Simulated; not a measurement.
## 4-layer 1T-CaBr2 (AA) in a perpendicular field

Aim: how the 4-layer 1T-CaBr2 (AA) screens a field along its normal, and what the field does to its bands. A positive field points along +c.

Program: an electronic-structure code. Level of theory: plane-wave DFT, PBE-D3(BJ), built-in PAW (set soft_1); PAW set soft_1. Results are calculated unless marked as measured.

## 1. The structure

The cell holds 12 atoms: 8 Br and 4 Ca. Cell: a = 4.270 Å, b = 4.270 Å, c = 74.396 Å, α = 90.0°, β = 90.0°, γ = 120.0°. Regions: layer 1: 1T-CaBr2, 3 atoms (2 Br and 1 Ca); layer 2: 1T-CaBr2, 3 atoms (2 Br and 1 Ca); layer 3: 1T-CaBr2, 3 atoms (2 Br and 1 Ca); layer 4: 1T-CaBr2, 3 atoms (2 Br and 1 Ca). Vacuum lies along c.

## 2. Relaxing the slab

The starting cell is a guess, so the in-plane lattice and the atoms are relaxed first, with the slab cut off from its images along the normal.

input.yaml

```yaml
crystal:
  lattice:
    - [4.27, 0.0, 0.0]
    - [-2.135, 3.6979284742, 0.0]
    - [0.0, 0.0, 74.3957001725]
  atoms:
    - { symbol: Br, position: [0.6666666667, 0.3333333333, 0.3541871363] }
    - { symbol: Ca, position: [0.0, 0.0, 0.3745103878] }
    - { symbol: Br, position: [0.3333333333, 0.6666666667, 0.3948336392] }
    - { symbol: Br, position: [0.6666666667, 0.3333333333, 0.4378468778] }
    - { symbol: Ca, position: [0.0, 0.0, 0.4581701293] }
    - { symbol: Br, position: [0.3333333333, 0.6666666667, 0.4784933807] }
    - { symbol: Br, position: [0.6666666667, 0.3333333333, 0.5215066193] }
    - { symbol: Ca, position: [0.0, 0.0, 0.5418298707] }
    - { symbol: Br, position: [0.3333333333, 0.6666666667, 0.5621531222] }
    - { symbol: Br, position: [0.6666666667, 0.3333333333, 0.6051663608] }
    - { symbol: Ca, position: [0.0, 0.0, 0.6254896122] }
    - { symbol: Br, position: [0.3333333333, 0.6666666667, 0.6458128637] }
  periodic: [true, true, false]
kpoints:
  mp_grid: { grid: [12, 12, 1] }
hamiltonian:
  xc: pbe
  dispersion: d3bj
  pseudopotentials: { kind: paw, paw: { folder: soft_1 } }
scf:
  occupations: { method: fermi_dirac, width: 0.05 }
  convergence: { dr2_threshold: 1.0e-09 }
relax:
  f_tol: 0.004
  max_steps: 90
  cell: {}
output:
  write_potential: true
  write_density: true
  volumetric_format: npy
```

Run with:

```
$ dft run input.yaml --threads 4 --pin off --max-ram 12288MiB --backend cpu --events-out ev --progress --plain --runs-dir out
```

Numbers of over 12 decimals in the logs are rounded to 6 here.

Output:

```text
Warning: relax.cell: scf.convergence.dr2_threshold = 1e-9 eV is looser than the 1.19448457523e-10 eV advised for a relaxation that steers and ends on the stress (1e-10 eV for each atom of the cell: 12, times the square of relax.cell.stress_2d_tol = 0.05 N/m over 31.7 Å (the atoms' height at the walk's start and 5 Å past either face), 1.578e-2 GPa, over a crystal's default 0.05). What an SCF threshold leaves in a stress goes as its square root, and in the free energy as the threshold itself, and one threshold admits the most on a small cell: [figures from the program's tests cut] Set scf.convergence.dr2_threshold to 1.19448457523e-10 eV or tighter. [rest of the remark cut]
Engine: dft, x86_64-unknown-linux-gnu
Pseudopotentials: kind: paw
Pseudopotential: Br, paw, valence charge 7, recommended cutoff 420 eV (normal), soft_1/Br.paw
Pseudopotential: Ca, paw, valence charge 10, recommended cutoff 420 eV (normal), soft_1/Ca.paw
Functional definition: PBE
  parameter kappa = 0.804
  parameter beta = 0.066725
  exchange = pbe_x(kappa = kappa, mu = beta*pi^2/3)
  correlation = pbe_c(beta = beta)
Crystal: 12 atoms, lattice volume = 1174.720 Å³
Basis set: ecut = 420 eV, 22863 PW (Γ), exchange–correlation on 60×60×1000 points (8 copies of the dense FFT grid, shifted against one another)
Bands: 60, of which v1, the nominal top of the filled ones, is band 48 counted from 1 (47 counted from 0)
Symmetry: 12 space group operations
Space group: P-3m1 (ITA 164), of the structure as read, at distance tolerance 1.1e-4 Å
k-points: 19 of 144
Non-local potential: Br, projectors of the file, l = 0: 2, l = 1: 2, l = 2: 2
Non-local potential: Ca, projectors of the file, l = 0: 3, l = 1: 2, l = 2: 2
PAW form: soft (Blöchl's): semilocal exchange-correlation on the pseudo side does not see the compensation charge
PAW one-centre angular grid: Br, 110 points (default); XC on 64 Gauss nodes
PAW one-centre angular grid: Ca, 110 points (default); XC on 64 Gauss nodes
Initial density: superposition of atomic densities (neutral atoms: chi_scale 0, normalization atom)
Initial wavefunctions: pseudopotential atomic-orbital guess
Functional: x = pbe(κ = 0.804, μ = 0.219515), c = pbe(β = 0.066725)
iter 1 solved again at ethr=2.79e-3 eV; its pass at ethr=3.10e-3 eV (dr2=2.67e0 eV) is discarded
SCF iter   1: F=—  HF=-29560.809004 eV  |F-HF|=—  |Δ(HF+E_count)|=         —  Δρ=1.11e-2  dr2=2.67e0  ethr=2.79e-3  ⟨swp⟩=1.0  Hψ=12156  notcnv=0
preconditioner: auto → Resta (q_TF=auto, 1.797 Å⁻¹)  ε∞=1.8  [insulator: Δε(μ)=4.796 eV  Ē_g=9.973 eV  σ=0.050 eV  W_gap=1.00  n_scr=120 (ndim 8)  ℏωp=8.7 eV  f_vac=0.657  D(μ)=0.00/eV (n_scr^D=0)  ε∞_Penn≈1.8  vacuum switching on, ρ_ref=7.2e-3 e/Å³]
SCF iter   2: F=—  HF=-29560.251573 eV  |F-HF|=—  |Δ(HF+E_count)|=   5.57e-1  Δρ=4.95e-3  dr2=3.49e-1  ethr=2.78e-3  ⟨swp⟩=2.3  Hψ=1826  notcnv=0
SCF iter   3: F=—  HF=-29560.326107 eV  |F-HF|=—  |Δ(HF+E_count)|=   7.45e-2  Δρ=1.49e-3  dr2=2.59e-2  ethr=3.64e-4  ⟨swp⟩=3.9  Hψ=2234  notcnv=0  defer=6
SCF iter   4: F=—  HF=-29560.351095 eV  |F-HF|=—  |Δ(HF+E_count)|=   2.50e-2  Δρ=2.00e-4  dr2=9.12e-4  ethr=2.70e-5  ⟨swp⟩=3.2  Hψ=2460  notcnv=0  defer=10
SCF iter   5: F=—  HF=-29560.351477 eV  |F-HF|=—  |Δ(HF+E_count)|=   3.82e-4  Δρ=8.39e-5  dr2=2.09e-4  ethr=9.50e-7  ⟨swp⟩=2.8  Hψ=2205  notcnv=0  defer=12
SCF iter   6: F=—  HF=-29560.351464 eV  |F-HF|=—  |Δ(HF+E_count)|=   1.34e-5  Δρ=2.12e-5  dr2=5.80e-6  ethr=2.18e-7  ⟨swp⟩=2.7  Hψ=1898  notcnv=0  defer=12
SCF iter   7: F=—  HF=-29560.350576 eV  |F-HF|=—  |Δ(HF+E_count)|=   8.88e-4  Δρ=7.96e-6  dr2=1.59e-6  ethr=6.04e-9  ⟨swp⟩=3.1  Hψ=2402  notcnv=0  defer=12
SCF iter   8: F=—  HF=-29560.350576 eV  |F-HF|=—  |Δ(HF+E_count)|=   3.06e-7  Δρ=1.47e-6  dr2=2.70e-8  ethr=1.66e-9  ⟨swp⟩=2.7  Hψ=1889  notcnv=0  defer=12
SCF iter   9: F=—  HF=-29560.350576 eV  |F-HF|=—  |Δ(HF+E_count)|=   5.37e-8  Δρ=6.50e-7  dr2=5.68e-9  ethr=2.82e-11  ⟨swp⟩=2.9  Hψ=2460  notcnv=0  defer=12
SCF iter  10: F=-29560.350576 eV  HF=-29560.350576 eV  |F-HF|=5.17e-10  |Δ(HF+E_count)|=  6.55e-11  Δρ=1.64e-7  dr2=5.88e-10  ethr=1.04e-12  ⟨swp⟩=8.5  Hψ=8695  notcnv=0
SCF 1 converged in 10 iterations: F = -29560.350576 eV  dr2 = 5.88e-10
  greatest PAW one-centre occupation: 0.995 electrons in one spin orbital (limit 2), on the Ca atom at site 10 (counted from 0), in its partial waves of l = 0
relax step   1: F+E_penalty+E_count = -29560.35057626 eV  Δ(F+E_penalty+E_count) = +0.000e0 eV  max|allowed force component| = 1.589e-1 eV/Å  Δτ_max = 0.0000 Å  P = -0.269 N/m  Ω = 1174.720 Å³  fix = [c, alpha, beta]  reactions: c -0.000 N/m  (10 SCF iters, accepted)
Crystal: 12 atoms, lattice volume = 1146.850 Å³
Basis set: ecut = 420 eV, 22323 PW (Γ), exchange–correlation on 60×60×1000 points (8 copies of the dense FFT grid, shifted against one another)
Initial density: handed on by an earlier stage of this run
Initial wavefunctions: those handed on with the density
iter 1 solved again at ethr=8.18e-5 eV; its pass at ethr=3.10e-3 eV (dr2=7.85e-2 eV) is discarded
SCF iter   1: F=—  HF=-29560.366063 eV  |F-HF|=—  |Δ(HF+E_count)|=         —  Δρ=1.86e-3  dr2=6.65e-2  ethr=8.18e-5  ⟨swp⟩=3.2  Hψ=7549  notcnv=0
preconditioner: auto → Resta (q_TF=auto, 1.804 Å⁻¹)  ε∞=1.8  [insulator: Δε(μ)=4.461 eV  Ē_g=9.837 eV  σ=0.050 eV  W_gap=1.00  n_scr=120 (ndim 8)  ℏωp=8.8 eV  f_vac=0.661  D(μ)=0.00/eV (n_scr^D=0)  ε∞_Penn≈1.8  vacuum switching on, ρ_ref=7.0e-3 e/Å³]
SCF iter   2: F=—  HF=-29560.356827 eV  |F-HF|=—  |Δ(HF+E_count)|=   9.24e-3  Δρ=8.97e-4  dr2=7.95e-3  ethr=6.93e-5  ⟨swp⟩=3.3  Hψ=1876  notcnv=0
SCF iter   3: F=—  HF=-29560.357831 eV  |F-HF|=—  |Δ(HF+E_count)|=   1.00e-3  Δρ=3.58e-4  dr2=1.65e-3  ethr=8.28e-6  ⟨swp⟩=2.5  Hψ=2029  notcnv=0  defer=5
SCF iter   4: F=—  HF=-29560.358255 eV  |F-HF|=—  |Δ(HF+E_count)|=   4.23e-4  Δρ=5.71e-5  dr2=5.35e-5  ethr=1.71e-6  ⟨swp⟩=2.3  Hψ=1885  notcnv=0  defer=6
SCF iter   5: F=—  HF=-29560.358205 eV  |F-HF|=—  |Δ(HF+E_count)|=   4.99e-5  Δρ=2.46e-5  dr2=1.31e-5  ethr=5.58e-8  ⟨swp⟩=2.8  Hψ=2291  notcnv=0  defer=6
SCF iter   6: F=—  HF=-29560.358214 eV  |F-HF|=—  |Δ(HF+E_count)|=   9.41e-6  Δρ=9.71e-6  dr2=1.90e-6  ethr=1.36e-8  ⟨swp⟩=2.2  Hψ=1692  notcnv=0  defer=6
SCF iter   7: F=—  HF=-29560.357348 eV  |F-HF|=—  |Δ(HF+E_count)|=   8.67e-4  Δρ=2.11e-6  dr2=1.04e-7  ethr=1.98e-9  ⟨swp⟩=3.1  Hψ=2264  notcnv=0  defer=6
SCF iter   8: F=—  HF=-29560.357348 eV  |F-HF|=—  |Δ(HF+E_count)|=   6.05e-8  Δρ=4.61e-7  dr2=5.56e-9  ethr=1.09e-10  ⟨swp⟩=2.4  Hψ=1982  notcnv=0  defer=6
[...]
relax step   4: F+E_penalty+E_count = -29560.39087757 eV  Δ(F+E_penalty+E_count) = -5.132e-3 eV  max|allowed force component| = 4.320e-3 eV/Å  Δτ_max = 0.0478 Å  P = +0.074 N/m  Ω = 1143.273 Å³  energy of the carried Pulay correction = +2.682e-4 eV  fix = [c, alpha, beta]  reactions: c +0.000 N/m  (8 SCF iters, accepted)
[...]
relax step   5: F+E_penalty+E_count = -29560.39112375 eV  Δ(F+E_penalty+E_count) = -2.462e-4 eV  max|allowed force component| = 1.371e-3 eV/Å  Δτ_max = 0.0118 Å  P = +0.005 N/m  Ω = 1144.263 Å³  energy of the carried Pulay correction = +2.596e-4 eV  fix = [c, alpha, beta]  reactions: c +0.000 N/m  (7 SCF iters, accepted)
[...]
relax step   6: F+E_penalty+E_count = -29560.39122585 eV  Δ(F+E_penalty+E_count) = -1.021e-4 eV  max|allowed force component| = 1.886e-3 eV/Å  Δτ_max = 0.0173 Å  P = -0.014 N/m  Ω = 1143.978 Å³  energy of the carried Pulay correction = +2.621e-4 eV  fix = [c, alpha, beta]  reactions: c -0.000 N/m  (7 SCF iters, accepted)
[...]
relax step   7: F+E_penalty+E_count = -29560.39124028 eV  Δ(F+E_penalty+E_count) = -1.443e-5 eV  max|allowed force component| = 1.385e-3 eV/Å  Δτ_max = 0.0067 Å  P = -0.005 N/m  Ω = 1143.724 Å³  energy of the carried Pulay correction = +2.643e-4 eV  fix = [c, alpha, beta]  reactions: c -0.000 N/m  (7 SCF iters, accepted)
Initial wavefunctions: pseudopotential atomic-orbital guess (no wavefunctions were taken with the density)
iter 1 solved again at ethr=8.78e-7 eV; its pass at ethr=3.10e-3 eV (dr2=8.43e-4 eV) is discarded
SCF iter   1: F=—  HF=-29560.391838 eV  |F-HF|=—  |Δ(HF+E_count)|=         —  Δρ=7.82e-6  dr2=8.67e-8  ethr=8.78e-7  ⟨swp⟩=7.9  Hψ=15706  notcnv=0  defer=4
eigensolver tolerance schedule: the retry pair's looser diagonalisation over-reported the residual by 9720.01 of it (diagonalisation noise at an unbounded share of the residual, at the tolerance the schedule requests for it); recorded, not acted on — ethr = c·dr2/N_el stays at c = 1.0e-1
preconditioner: auto → Resta (q_TF=auto, 1.805 Å⁻¹)  ε∞=1.8  [insulator: Δε(μ)=4.537 eV  Ē_g=9.838 eV  σ=0.050 eV  W_gap=1.00  n_scr=120 (ndim 8)  ℏωp=8.8 eV  f_vac=0.658  D(μ)=0.00/eV (n_scr^D=0)  ε∞_Penn≈1.8  vacuum switching on, ρ_ref=7.0e-3 e/Å³]
SCF iter   2: F=—  HF=-29560.390976 eV  |F-HF|=—  |Δ(HF+E_count)|=   8.62e-4  Δρ=4.02e-6  dr2=2.33e-8  ethr=9.03e-11  ⟨swp⟩=4.9  Hψ=4114  notcnv=0  defer=4
SCF iter   3: F=—  HF=-29560.390976 eV  |F-HF|=—  |Δ(HF+E_count)|=   1.29e-7  Δρ=7.60e-7  dr2=4.51e-9  ethr=2.43e-11  ⟨swp⟩=2.0  Hψ=2044  notcnv=0  defer=4
SCF iter   4: F=-29560.390976 eV  HF=-29560.390976 eV  |F-HF|=1.20e-10  |Δ(HF+E_count)|=   3.13e-9  Δρ=2.01e-7  dr2=2.37e-10  ethr=1.04e-12  ⟨swp⟩=24.4  Hψ=11139  notcnv=0
SCF 8 converged in 4 iterations: F = -29560.390976 eV  dr2 = 2.37e-10
relax step   8: F+E_penalty+E_count = -29560.39097598 eV  Δ(F+E_penalty+E_count) = +2.643e-4 eV  max|allowed force component| = 1.387e-3 eV/Å  Δτ_max = 0.0000 Å  P = -0.005 N/m  Ω = 1143.724 Å³  fix = [c, alpha, beta]  reactions: c -0.000 N/m  stress off target by 5.26e-3 N/m on what of the cell is left free  SCF on the basis re-selected at this cell (its energy is not comparable with the rows above)  (4 SCF iters)
basis re-selected at this cell: Δ(F+E_penalty+E_count) = +2.643e-4 eV, ΔP = +0.000 N/m vs the last step (what re-selecting the basis moved, of the pressure what is left beyond the Pulay correction that the steps carried, after the strain that the cell walked since its last selection, with what the two solves' SCF thresholds leave and, on support functions, any second-order correction that the steps lacked; it is no m [...]
WARN: The output density's exchange-correlation potential varies sharply where the density is thin. Do not read a vacuum level from v_tot or v_xc, or from such a field of the output density. On a cell that repeats whose density bears no net charge and no dipole along the vacuum's axis use v_es (v_loc + v_h of the components); under efield.dipole_correction with no amplitude use v_es + v_field, which holds any externa [...]
SCF converged after 4 iterations
Free energy (F): -29560.390976 eV
Harris-Foulkes:  -29560.390976 eV  (|F-HF|=1.20e-10)
Internal energy: -29560.390976 eV  (E = F + TS)
E sigma→0 (E₀):  -29560.390976 eV
Fermi energy:    -5.012095 eV
--- Per-component energies (eV) ---
  E_band       = -1755.559557
  E_kinetic    = 2074.194665
  E_local      = -569113.298682  (includes V_loc(G=0)·N_el)
  E_nonlocal   = 771.731857
  E_hartree    = 283177.239951
  E_xc         = -2092.744220
  E_vxc        = -1513.406635  (∫ρ·V_xc dr)
  E_paw        = -21969.996323  (= ΣΔE_a)
  E_vpaw       = -329.261914  (= ΣTr[D̂ρ^β])
  E_aug_tail   = -0.000032  (compensation charges beyond the density's cutoff)
  E_ewald      = 277595.192622
  E_disp       = -2.710815  (pairwise vdW)
  E_smearing   = -0.000000  (= −TS)
  E_closure    = -0.000000  (closes the sum)
  Σ components = -29560.390976   (vs F -29560.390976, Δ=0.00e0)
--- Forces (eV/Å), atoms counted from 1 ---
  atom   1  Br     0.00000000     0.00000000     0.00024627
  atom   2  Ca    -0.00000000    -0.00000000    -0.00058233
  atom   3  Br    -0.00000000    -0.00000000    -0.00013188
  atom   4  Br     0.00000000     0.00000000    -0.00020257
  atom   5  Ca    -0.00000000    -0.00000000     0.00138656
  atom   6  Br     0.00000000    -0.00000000    -0.00048580
  atom   7  Br     0.00000000     0.00000000     0.00048580
  atom   8  Ca     0.00000000     0.00000000    -0.00138656
  atom   9  Br     0.00000000    -0.00000000     0.00020257
  atom  10  Br    -0.00000000     0.00000000     0.00013188
  atom  11  Ca     0.00000000     0.00000000     0.00058233
  atom  12  Br     0.00000000    -0.00000000    -0.00024627
  max |Σ_I F_I| component: 2.28e-18 eV/Å
--- 2D stress c σ (N/m, compression-positive) ---
       -0.005260       0.000000      -0.000000
        0.000000      -0.005260       0.000000
       -0.000000       0.000000      -0.000000
  P = ½ c Tr σ = -0.0053 N/m
--- Band table (eV; the first three rows and the last of 19) ---
  k-point 0: bands = [... 44 lower, -7.5631, -7.5631, -7.5480, -7.2838, -2.4435, -2.2595, -2.0387, -1.9257, ... 8 higher]
  k-point 1: bands = [... 44 lower, -7.6222, -7.5949, -7.4734, -7.2907, -2.2331, -2.0959, -1.9952, -1.9463, ... 8 higher]
  k-point 2: bands = [... 44 lower, -7.6830, -7.6294, -7.4759, -7.3622, -2.2095, -2.1666, -2.1138, -2.0708, ... 8 higher]
  k-point 18: bands = [... 44 lower, -8.0393, -8.0393, -7.9373, -7.9373, -1.6952, -1.6064, -1.5022, -1.4236, ... 8 higher]
--- Relaxed structure (7 steps of the walk, 7 accepted, 1 SCFs on fresh bases) ---
  F+E_penalty+E_count = -29560.39097598 eV   max|allowed force component| = 1.387e-3 eV/Å   (the final SCF, on the basis selected at the relaxed cell)
  cell:  # Å, volume = 1143.7237 Å³
    - [4.213290, 0.0, 0]
    - [-2.106645, 3.648816, 0]
    - [0, 0, 74.3957001725]
  atoms:
    - { symbol: Br, position: [0.666667, 0.333333, 0.352745] }
    - { symbol: Ca, position: [-1.2113461657852396e-18, 0, 0.373968] }
    - { symbol: Br, position: [0.333333, 0.666667, 0.395092] }
    - { symbol: Br, position: [0.666667, 0.333333, 0.436928] }
    - { symbol: Ca, position: [-3.2935501197225814e-19, 0, 0.458023] }
    - { symbol: Br, position: [0.333333, 0.666667, 0.479120] }
    - { symbol: Br, position: [0.666667, 0.333333, 0.520880] }
    - { symbol: Ca, position: [3.293550119722585e-19, 0, 0.541977] }
    - { symbol: Br, position: [0.333333, 0.666667, 0.563072] }
    - { symbol: Br, position: [0.666667, 0.333333, 0.604908] }
    - { symbol: Ca, position: [1.21134616578524e-18, 0, 0.626032] }
    - { symbol: Br, position: [0.333333, 0.666667, 0.647255] }
```

The job ended after 2.1 min (4 threads of Intel Xeon Platinum 8488C (Sapphire Rapids), shared host; peak memory 2.6 GiB).

Relaxation path:

```csv
step,energy less that of the first step (eV),largest force component (eV/Å),volume (Å³)
1,0.0000,0.1589,1174.72
2,-0.0068,0.2167,1146.85
3,-0.0352,0.0568,1154.65
4,-0.0403,0.0043,1143.27
5,-0.0405,0.0014,1144.26
6,-0.0406,0.0019,1143.98
7,-0.0407,0.0014,1143.72
8*,-0.0404,0.0014,1143.72
```

Relaxation steps marked * repeat the geometry before them on a plane-wave basis chosen anew for their cell, so energy and pressure can jump there.

Forces are held to the 12 operations that the run works with; a distortion that breaks them can't arise in this run.

```csv
cell as run,before,after,change
a (Å),4.270,4.213,-1.3 %
b (Å),4.270,4.213,-1.3 %
```

The atoms that moved most (Å, along periodic axes as changes of fractional coordinates times the final cell, across vacuum about the mean position):

```csv
atom,dx,dy,dz,length
Br12,0.000,0.000,0.107,0.107
Br1,0.000,0.000,-0.107,0.107
Br4,0.000,0.000,-0.068,0.068
Br9,0.000,0.000,0.068,0.068
Br7,0.000,0.000,-0.047,0.047
Br6,0.000,0.000,0.047,0.047
Ca2,0.000,0.000,-0.040,0.040
Ca11,0.000,0.000,0.040,0.040
```

This step gave:

| Item | Value |
| --- | --- |
| gap on the k-mesh | 4.537 eV |

The lattice constant a goes from 4.270 to 4.213 Å.

(Continued in part 2 of 2.)

[Logs are printed without paths, hosts, clocks, repeated set-up lines and the standing remarks that a program may print on its own settings, such as how far it seeks lower states.]

[Hosts, paths, dates, database ids (printed as entryN), source tags and the programs' standing remarks are cut or masked in the printed files.]

[Maps of the electrostatic potential energy from the program leave out the sawtooth potential of an applied field or a dipole correction, so their vacuum need not be flat; planar profiles and work functions include it.]
